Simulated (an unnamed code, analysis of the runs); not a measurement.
# Scatterers in a linear C chain, part 3 of 4

Which defect blocks the current most, and in which spin?

unnamed code; DFT LDA, plane waves, PAW; relaxation of a chain's period (the session's first sound run).

So far, transmission at the energy nearest the Fermi level, one spin: step 5 (transmission, 16 atoms, defect two C replaced by Tl, 2 …) 0.384.

### 7. Relaxing the junction, 17 atoms, defect H set into the chain

This step: DFT LDA, plane waves, PAW; relaxation of a junction in a chain, ends held (unnamed code).

System of this step: linear C chain, H set into the chain. The cell holds 17 atoms: 16 C and 1 H. Cell: a = 7.500 Å, b = 7.500 Å, c = 21.026 Å, α = 90.0°, β = 90.0°, γ = 90.0°. Regions: held atoms, 7 atoms (7 C); free atoms, 10 atoms (9 C and 1 H). Vacuum lies along a and b. The structure's axis is c.

10 atoms at the defect are free to relax, while 7 stay where the perfect chain has them, so that the ends still repeat as a lead.

The input, input.yaml:

```yaml
crystal:
  lattice:
    - [7.5, 0.0, 0.0]
    - [0.0, 7.5, 0.0]
    - [0.0, 0.0, 21.0261574274]
  atoms:
    - { symbol: C, position: [0.5, 0.5, 0.0] }
    - { symbol: C, position: [0.5, 0.5, 0.060658841] }
    - { symbol: C, position: [0.5, 0.5, 0.121317682] }
    - { symbol: C, position: [0.5, 0.5, 0.181976523] }
    - { symbol: C, position: [0.5, 0.5, 0.242635364] }
    - { symbol: C, position: [0.5, 0.5, 0.303294205] }
    - { symbol: C, position: [0.5, 0.5, 0.363953046] }
    - { symbol: C, position: [0.5, 0.5, 0.424611887] }
    - { symbol: C, position: [0.5, 0.5, 0.485270728] }
    - { symbol: C, position: [0.5, 0.5, 0.575388113] }
    - { symbol: C, position: [0.5, 0.5, 0.636046954] }
    - { symbol: C, position: [0.5, 0.5, 0.696705795] }
    - { symbol: C, position: [0.5, 0.5, 0.757364636] }
    - { symbol: C, position: [0.5, 0.5, 0.818023477] }
    - { symbol: C, position: [0.5, 0.5, 0.878682318] }
    - { symbol: C, position: [0.5, 0.5, 0.939341159] }
    - { symbol: H, position: [0.5, 0.5, 0.533615272] }
kpoints:
  mp_grid: { grid: [1, 1, 3] }
scf:
  occupations: { method: fermi_dirac, width: 0.05 }
hamiltonian:
  xc: lda
relax:
  constraints: [{ sites: [0, 1, 2, 3, 13, 14, 15] }]
  f_tol: 0.03
  max_steps: 40
```

The run is started by

```sh
dft run input.yaml --threads 4 --pin off --max-ram 8192MiB --backend cpu --events-out ev --progress --plain --runs-dir out
```

Numbers of over 12 decimals in the logs are rounded to 6 here.

Output:

```text
[...]
Crystal: 17 atoms, lattice volume = 1182.721 Å³
Basis set: ecut = 420 eV, 23087 PW (Γ)
Bands: 50, of which v1, the nominal top of the filled ones, is band 33 counted from 1 (32 counted from 0)
Symmetry: 8 space group operations
[...]
k-points: 2 of 3 (time reversal used)
[...]
SCF iter   1: F=—  HF=-3875.730758 eV  |F-HF|=—  |Δ(HF+E_count)|=         —  Δρ=2.06e-2  dr2=1.26e1  ethr=1.77e-3  ⟨swp⟩=13.5  Hψ=685  notcnv=0  defer=9
[...]
SCF iter  12: F=-3874.401152 eV  HF=-3874.401148 eV  |F-HF|=4.34e-6  |Δ(HF+E_count)|=   1.61e-5  Δρ=4.43e-5  dr2=2.11e-5  ethr=3.46e-8  ⟨swp⟩=4.0  Hψ=274  notcnv=0
SCF 1 converged in 12 iterations: F = -3874.401152 eV  dr2 = 2.11e-5
[...]
relax step   1: F+E_penalty+E_count = -3874.40115233 eV  Δ(F+E_penalty+E_count) = +0.000e0 eV  max|allowed force component| = 2.060e1 eV/Å  Δτ_max = 0.0000 Å  (12 SCF iters, dr2 threshold 2.25e-5 eV, accepted)
[...]
SCF iter   1: F=—  HF=-3877.767619 eV  |F-HF|=—  |Δ(HF+E_count)|=         —  Δρ=1.52e-2  dr2=3.82e0  ethr=3.10e-3  ⟨swp⟩=5.0  Hψ=319  notcnv=0  defer=12
[...]
SCF iter  14: F=-3877.313467 eV  HF=-3877.313453 eV  |F-HF|=1.39e-5  |Δ(HF+E_count)|=   3.99e-5  Δρ=6.48e-5  dr2=4.58e-5  ethr=1.54e-7  ⟨swp⟩=2.5  Hψ=313  notcnv=0
SCF 2 converged in 14 iterations: F = -3877.313467 eV  dr2 = 4.58e-5
[...]
relax step   2: F+E_penalty+E_count = -3877.31346722 eV  Δ(F+E_penalty+E_count) = -2.912e0 eV  max|allowed force component| = 8.235e0 eV/Å  Δτ_max = 0.1322 Å  (14 SCF iters, dr2 threshold 1.00e-4 eV, accepted)
SCF iter   1: F=—  HF=-3878.479782 eV  |F-HF|=—  |Δ(HF+E_count)|=         —  Δρ=1.73e-2  dr2=2.87e0  ethr=3.10e-3  ⟨swp⟩=6.0  Hψ=375  notcnv=0  defer=10
[...]
SCF iter   8: F=-3877.775793 eV  HF=-3877.775830 eV  |F-HF|=3.72e-5  |Δ(HF+E_count)|=   1.81e-5  Δρ=3.33e-5  dr2=5.45e-5  ethr=1.54e-7  ⟨swp⟩=3.0  Hψ=374  notcnv=0
SCF 3 converged in 8 iterations: F = -3877.775793 eV  dr2 = 5.45e-5
[...]
relax step   3: F+E_penalty+E_count = -3877.77579269 eV  Δ(F+E_penalty+E_count) = -4.623e-1 eV  max|allowed force component| = 6.721e0 eV/Å  Δτ_max = 0.2000 Å  (8 SCF iters, dr2 threshold 1.00e-4 eV, accepted)
[...]
relax step   4: F+E_penalty+E_count = -3878.16126199 eV  Δ(F+E_penalty+E_count) = -3.855e-1 eV  max|allowed force component| = 3.788e0 eV/Å  Δτ_max = 0.0961 Å  (10 SCF iters, dr2 threshold 1.00e-4 eV, accepted)
[...]
relax step   5: F+E_penalty+E_count = -3878.26890023 eV  Δ(F+E_penalty+E_count) = -1.076e-1 eV  max|allowed force component| = 4.563e-1 eV/Å  Δτ_max = 0.0477 Å  (7 SCF iters, dr2 threshold 1.00e-4 eV, accepted)
[...]
relax step   6: F+E_penalty+E_count = -3878.26918177 eV  Δ(F+E_penalty+E_count) = -2.815e-4 eV  max|allowed force component| = 4.454e-1 eV/Å  Δτ_max = 0.0051 Å  (7 SCF iters, dr2 threshold 1.30e-5 eV, accepted)
[...]
relax step   7: F+E_penalty+E_count = -3878.27025100 eV  Δ(F+E_penalty+E_count) = -1.069e-3 eV  max|allowed force component| = 2.357e-2 eV/Å  Δτ_max = 0.0028 Å  (5 SCF iters, dr2 threshold 1.24e-5 eV, accepted)
[...]
SCF iter   5: F=-3878.270253 eV  HF=-3878.270253 eV  |F-HF|=2.26e-8  |Δ(HF+E_count)|=   5.08e-9  Δρ=1.02e-6  dr2=3.67e-8  ethr=1.54e-10  ⟨swp⟩=4.0  Hψ=290  notcnv=0
SCF 8 converged in 5 iterations: F = -3878.270253 eV  dr2 = 3.67e-8
relax step   8: F+E_penalty+E_count = -3878.27025302 eV  Δ(F+E_penalty+E_count) = -2.018e-6 eV  max|allowed force component| = 2.223e-2 eV/Å  Δτ_max = 0.0000 Å  (5 SCF iters, accepted)
SCF converged after 5 iterations
Free energy (F): -3878.270253 eV
[...]
Internal energy: -3878.183146 eV  (E = F + TS)
E sigma→0 (E₀):  -3878.226699 eV
Entropy (-TS):   -0.087107 eV (-5.124 meV/atom)
Fermi energy:    -4.477273 eV
[...]
--- Forces (eV/Å), atoms counted from 1 ---
  atom   1  C     -0.00000000     0.00000000    -1.54150730
  atom   2  C     -0.00000000     0.00000000     1.71997412
  atom   3  C     -0.00000000     0.00000000    -2.17377584
  atom   4  C     -0.00000000     0.00000000    -3.60499809
  atom   5  C      0.00000000     0.00000000     0.02223075
  atom   6  C     -0.00000000     0.00000000    -0.01280890
  atom   7  C     -0.00000000     0.00000000    -0.01907195
  atom   8  C      0.00000000     0.00000000     0.01928003
  atom   9  C     -0.00000000     0.00000000     0.00577131
  atom  10  C     -0.00000000     0.00000000    -0.01889299
  atom  11  C     -0.00000000     0.00000000     0.00572303
  atom  12  C      0.00000000     0.00000000     0.01741127
  atom  13  C      0.00000000     0.00000000     0.02081458
  atom  14  C     -0.00000000     0.00000000     5.61408560
  atom  15  C     -0.00000000     0.00000000    -1.56073168
  atom  16  C      0.00000000     0.00000000     1.50343631
  atom  17  H      0.00000000     0.00000000     0.00302822
  max |Σ_I F_I| component: 3.15e-5 eV/Å
--- Relaxed structure (8 steps of the walk, 8 accepted, 0 SCFs on fresh bases) ---
  F+E_penalty+E_count = -3878.27025302 eV   max|allowed force component| = 2.223e-2 eV/Å
  atoms:
    - { symbol: C, position: [0.5, 0.5, 0.0] }
    - { symbol: C, position: [0.5, 0.5, 0.060659] }
    - { symbol: C, position: [0.5, 0.5, 0.121318] }
    - { symbol: C, position: [0.5, 0.5, 0.181976523] }
    - { symbol: C, position: [0.5, 0.5, 0.239374] }
    - { symbol: C, position: [0.5, 0.5, 0.298283] }
    - { symbol: C, position: [0.5, 0.5, 0.355467] }
    - { symbol: C, position: [0.5, 0.5, 0.414876] }
    - { symbol: C, position: [0.5, 0.5, 0.471909] }
    - { symbol: C, position: [0.5, 0.5, 0.585621] }
    - { symbol: C, position: [0.5, 0.5, 0.642733] }
    - { symbol: C, position: [0.5, 0.5, 0.702045] }
    - { symbol: C, position: [0.5, 0.5, 0.759390] }
    - { symbol: C, position: [0.5, 0.5, 0.818023] }
    - { symbol: C, position: [0.5, 0.5, 0.878682] }
    - { symbol: C, position: [0.5, 0.5, 0.939341159] }
    - { symbol: H, position: [0.5, 0.5, 0.528536] }
```

It took 14 s on 4 threads of AMD EPYC 9R14 (Zen 4), shared host; peak memory 0.93 GiB; 49 s of CPU time.

Step by step:

```csv
step,energy less that of the first step (eV),largest force component (eV/Å)
1,0.0000,20.5971
2,-2.9123,8.2349
3,-3.3746,6.7210
4,-3.7601,3.7880
5,-3.8677,0.4563
6,-3.8680,0.4454
7,-3.8691,0.0236
8,-3.8691,0.0222
```

The run keeps the 8 symmetry operations that it works with, so distortions that break them were not tested.

The atoms that moved most (Å):

```csv
atom,dx,dy,dz,length
C9,0.000,0.000,-0.281,0.281
C10,0.000,0.000,0.215,0.215
C8,0.000,0.000,-0.205,0.205
C7,0.000,0.000,-0.178,0.178
C11,0.000,0.000,0.141,0.141
C12,0.000,0.000,0.112,0.112
H17,0.000,0.000,-0.107,0.107
C6,0.000,0.000,-0.105,0.105
```

Numbers from this step:

```
energy at zero smearing : -3878.2267 eV
```

The largest force component on a free atom ends at 0.022 eV/Å, under the limit of 0.03. H ends nearest to C at 1.19 Å and C at 1.20 Å.

### 8. Transmission between the leads, 17 atoms, defect H set into the chain

This step: DFT LDA, plane waves, PAW; transmission of a junction in a chain (unnamed code).

The transmission is computed for this geometry in the same way.

The input, input.yaml:

```yaml
crystal:
  lattice:
    - [7.5, 0.0, 0.0]
    - [0.0, 7.5, 0.0]
    - [0.0, 0.0, 21.0261574274]
  atoms:
    - { symbol: C, position: [0.5, 0.5, 0.0] }
    - { symbol: C, position: [0.5, 0.5, 0.060658841] }
    - { symbol: C, position: [0.5, 0.5, 0.121317682] }
    - { symbol: C, position: [0.5, 0.5, 0.181976523] }
    - { symbol: C, position: [0.5, 0.5, 0.2393736815] }
    - { symbol: C, position: [0.5, 0.5, 0.2982833154] }
    - { symbol: C, position: [0.5, 0.5, 0.355466979] }
    - { symbol: C, position: [0.5, 0.5, 0.4148759371] }
    - { symbol: C, position: [0.5, 0.5, 0.4719090815] }
    - { symbol: C, position: [0.5, 0.5, 0.5856211417] }
    - { symbol: C, position: [0.5, 0.5, 0.6427327042] }
    - { symbol: C, position: [0.5, 0.5, 0.7020453578] }
    - { symbol: C, position: [0.5, 0.5, 0.7593895916] }
    - { symbol: C, position: [0.5, 0.5, 0.818023477] }
    - { symbol: C, position: [0.5, 0.5, 0.878682318] }
    - { symbol: C, position: [0.5, 0.5, 0.939341159] }
    - { symbol: H, position: [0.5, 0.5, 0.5285359986] }
kpoints:
  mp_grid: { grid: [1, 1, 6] }
scf:
  occupations: { method: fermi_dirac, width: 0.05 }
hamiltonian:
  xc: lda
output:
  transmission:
    e_range: [-2, 2]
    de: 0.035
    kmesh: [1, 1]
    reduced_basis: true
    leads: [[15, 0]]
  dos: { projected: true, e_range: [-4, 3] }
  write_potential: true
  write_density: true
  volumetric_format: npy
```

Output:

```text
[...]
Crystal: 17 atoms, lattice volume = 1182.721 Å³
Basis set: ecut = 420 eV, 23087 PW (Γ)
Bands: 50, of which v1, the nominal top of the filled ones, is band 33 counted from 1 (32 counted from 0)
Symmetry: 8 space group operations
[...]
k-points: 4 of 6 (time reversal used)
[...]
SCF iter   1: F=—  HF=-3878.349561 eV  |F-HF|=—  |Δ(HF+E_count)|=         —  Δρ=6.68e-3  dr2=8.94e-1  ethr=1.77e-3  ⟨swp⟩=14.8  Hψ=1405  notcnv=0  defer=19
[...]
SCF iter  13: F=-3878.263415 eV  HF=-3878.263415 eV  |F-HF|=7.03e-9  |Δ(HF+E_count)|=   2.52e-8  Δρ=8.62e-7  dr2=1.96e-8  ethr=1.54e-10  ⟨swp⟩=24.2  Hψ=1152  notcnv=0
SCF 1 converged in 13 iterations: F = -3878.263415 eV  dr2 = 1.96e-8
[...]
transmission: 27 of 162 steps passed
transmission: 54 of 162 steps passed
[...]
transmission: 162 of 162 steps passed
[...]
SCF converged after 13 iterations
Free energy (F): -3878.263415 eV
[...]
Internal energy: -3878.166121 eV  (E = F + TS)
E sigma→0 (E₀):  -3878.214768 eV
Entropy (-TS):   -0.097294 eV (-5.723 meV/atom)
Fermi energy:    -4.479106 eV
[...]
--- Band table (eV) ---
  k-point 0: bands = [... 29 lower, -5.7751, -4.6359, -4.4568, -4.4568, -3.3547, -3.3547, -1.4855, -1.4855, ... 13 higher]
  k-point 1: bands = [... 29 lower, -5.7311, -4.6360, -4.5152, -4.5152, -3.2869, -3.2869, -1.5866, -1.5866, ... 13 higher]
  k-point 2: bands = [... 29 lower, -5.6416, -4.6361, -4.6283, -4.6283, -3.1511, -3.1511, -1.7691, -1.7691, ... 13 higher]
  k-point 3: bands = [... 29 lower, -5.5944, -4.6855, -4.6855, -4.6360, -3.0802, -3.0802, -1.8580, -1.8580, ... 13 higher]
--- Transmission ---
  basis      : 497 plane waves across, 27 finite elements along
  points     : 1, standing for a mesh of 1 x 1
[...]
filled         : 286.0 meV under the level at which it is neutral
    channels       : 2.000000e0 a spin
[...]
junction   : crystal 0 to crystal 0, 0.11 to 19.86 Å
    transmission   : 1.681887e-1 a spin
[...]
conductance    : 2.3157e13 S/m² at 300 K (2.3156e13 on every other energy)
[...]
resistance     : 3.9553e-2 Ω µm² beyond half of each lead's own
```

Run time: 15 s. Hardware: 4 threads; peak memory 1.3 GiB.

Numbers from this step:

| Item | Value |
| --- | --- |
| energy at zero smearing | -3878.2148 eV |
| transmission at the energy nearest the Fermi level, one spin | 0.1682 |
| step of the lead's Hamiltonian | 10.8 meV |
| conductance of the junction | 0.1681 G₀ |

The transmission, one spin by energy, zero at the Fermi level:

energy (eV), transmission, one spin and a bar from the least value:
```
    -2.00      0.089 
    -1.90      0.097 ##
    -1.79      0.105 #####
    -1.69      0.113 #######
    -1.58      0.121 #########
    -1.48      0.130 ############
    -1.37      0.137 ##############
    -1.23      0.146 #################
    -1.12      0.152 ##################
    -1.02      0.157 ####################
    -0.92      0.162 #####################
    -0.81      0.165 ######################
    -0.70      0.167 #######################
    -0.60      0.169 #######################
    -0.49      0.170 #######################
    -0.39      0.170 #######################
    -0.35      0.170 #######################
    -0.28      0.170 #######################
    -0.18      0.170 #######################
    -0.07      0.169 #######################
    -0.01      0.168 #######################
     0.07      0.167 #######################
     0.17      0.166 ######################
     0.28      0.165 ######################
     0.38      0.163 #####################
     0.48      0.162 #####################
     0.59      0.161 #####################
     0.69      0.160 #####################
     0.80      0.160 ####################
     0.91      0.160 ####################
     1.01      0.160 ####################
     1.11      0.161 #####################
     1.22      0.162 #####################
     1.36      0.165 ######################
     1.47      0.167 #######################
     1.57      0.171 ########################
     1.68      0.175 #########################
     1.78      0.180 ##########################
     1.89      0.186 ############################
     1.99      0.193 ##############################
```

The open channels of the lead, one spin stays at 2 for energy from -2 to 1.99 eV.

Projected DOS an atom over height of the atomic layer and energy from the Fermi level.  broadened by a Gaussian of 0.15 eV, since few k-points sample the long cell.

Values in states/eV, 12 rows by 16 columns, each cell a mean:
```
0.44 0.38 0.60 0.26 0.50 0.26 0.41 0.33 0.32 0.49 0.31 0.58 0.22 0.66 0.27 0.57
0.06 0.05 0.07 0.03 0.06 0.03 0.05 0.04 0.04 0.06 0.04 0.07 0.03 0.08 0.04 0.07
0.06 0.05 0.06 0.04 0.06 0.05 0.05 0.09 0.07 0.10 0.08 0.06 0.04 0.06 0.05 0.06
0.44 0.39 0.49 0.33 0.43 0.36 0.44 1.28 1.17 1.51 1.05 0.52 0.32 0.51 0.38 0.46
0.04 0.04 0.04 0.03 0.04 0.03 0.04 0.18 0.17 0.21 0.14 0.05 0.03 0.05 0.04 0.04
0.38 0.33 0.20 0.43 0.18 0.43 0.26 0.53 0.30 0.29 0.39 0.18 0.38 0.09 0.50 0.13
0.24 0.21 0.12 0.27 0.11 0.27 0.16 0.33 0.20 0.19 0.24 0.12 0.23 0.06 0.32 0.08
0.12 0.20 0.37 0.07 0.25 0.17 0.16 0.34 0.14 0.20 0.40 0.13 0.24 0.27 0.07 0.43
0.15 0.25 0.47 0.09 0.32 0.23 0.21 0.44 0.18 0.26 0.51 0.17 0.32 0.34 0.09 0.56
0.37 0.38 0.06 0.26 0.28 0.08 0.28 0.32 0.10 0.14 0.42 0.28 0.08 0.40 0.32 0.02
0.42 0.43 0.09 0.32 0.33 0.10 0.34 0.39 0.11 0.17 0.49 0.34 0.10 0.45 0.39 0.05
0.19 0.21 0.91 0.83 0.21 0.47 0.99 0.66 0.15 0.14 0.53 0.68 0.23 0.18 0.87 0.97
```
Columns: height of the atomic layer (Å) from 0 to 19.8; rows upwards: energy from the Fermi level (eV) from -3.98 to 1.47.

The conductance is 0.168 G₀, with 2 channels a spin open in the lead. The lead's Hamiltonian steps by 10.8 meV, which the program lets pass, though it counts in the error estimate.

### 9. Conductance and thermopower from T(E), 17 atoms

This step: Landauer integrals over the computed T(E), interpolated linearly between its energies (analysis of the runs above).

This step gave:

```
conductance at 300 K, interpolated from T(E) : 0.1681 G₀
thermopower at 300 K                         : 0.4548 μV/K
Lorenz number over L0                        : 0.9990
```

T(E) held rigid; rough near sharp steps of T(E). The conductance at 300 K by shift of the leads' level:

shift of the leads' level (eV), conductance at 300 K (G₀) and a bar from the least value:
```
    -1.65      0.116 
    -1.55      0.124 ####
    -1.40      0.135 ##########
    -1.30      0.142 #############
    -1.20      0.148 #################
    -1.10      0.154 ###################
    -0.95      0.160 #######################
    -0.85      0.164 #########################
    -0.75      0.166 ##########################
    -0.65      0.168 ###########################
    -0.50      0.170 ############################
    -0.40      0.170 ############################
    -0.30      0.170 ############################
    -0.15      0.169 ############################
    -0.05      0.169 ###########################
     0.05      0.168 ###########################
     0.15      0.166 ##########################
     0.30      0.164 #########################
     0.40      0.163 ########################
     0.50      0.162 ########################
     0.65      0.161 #######################
     0.75      0.160 #######################
     0.85      0.160 ######################
     0.95      0.160 #######################
     1.10      0.161 #######################
     1.20      0.162 ########################
     1.30      0.163 ########################
     1.40      0.166 ##########################
     1.55      0.170 ############################
     1.65      0.174 ##############################
```

T(E) held rigid; rough near sharp steps of T(E). Table of thermopower at 300 K by shift of the leads' level:

shift of the leads' level (eV), thermopower at 300 K (μV/K) and a bar from the least value:
```
    -1.65      -5.03 
    -1.55      -4.61 ##
    -1.40      -3.89 ######
    -1.30      -3.39 #########
    -1.20      -2.88 ###########
    -1.10      -2.40 ##############
    -0.95      -1.73 ##################
    -0.85      -1.34 ####################
    -0.75      -0.99 ######################
    -0.65      -0.68 #######################
    -0.50      -0.30 #########################
    -0.40      -0.09 ##########################
    -0.30       0.09 ###########################
    -0.15       0.30 #############################
    -0.05       0.41 #############################
     0.05       0.49 ##############################
     0.15       0.54 ##############################
     0.30       0.57 ##############################
     0.40       0.55 ##############################
     0.50       0.49 ##############################
     0.65       0.36 #############################
     0.75       0.23 ############################
     0.85       0.08 ###########################
     0.95      -0.11 ##########################
     1.10      -0.42 #########################
     1.20      -0.65 #######################
     1.30      -0.89 ######################
     1.40      -1.15 #####################
     1.55      -1.54 ###################
     1.65      -1.81 #################
```

The two levels move by half the bias each and T(E) is held rigid. Current from the zero-bias T(E) against bias:

```csv
bias (V),current from the zero-bias T(E) (μA)
0.000,0
0.100,1.30
0.200,2.60
0.300,3.91
0.400,5.21
0.500,6.51
0.600,7.80
0.700,9.10
0.800,10.4
0.900,11.7
1.000,13.0
1.100,14.3
1.200,15.5
1.300,16.8
1.400,18.1
1.500,19.3
1.600,20.6
1.700,21.9
1.800,23.1
1.900,24.4
2.000,25.6
```

The thermopower is 0.455 μV/K. The Lorenz ratio is 1.00, where the Wiedemann-Franz law gives 1. Moving the level by up to 0.1 eV either way gives 0.36 to 0.52 μV/K.

(Continued in part 4 of 4.)

[Logs are printed without paths, hosts, clocks, repeated set-up lines and the standing remarks that a program may print on its own settings, such as how far it seeks lower states.]

[Hosts, paths, dates, database ids (printed as entryN), source tags and the programs' standing remarks are cut or masked in the printed files.]
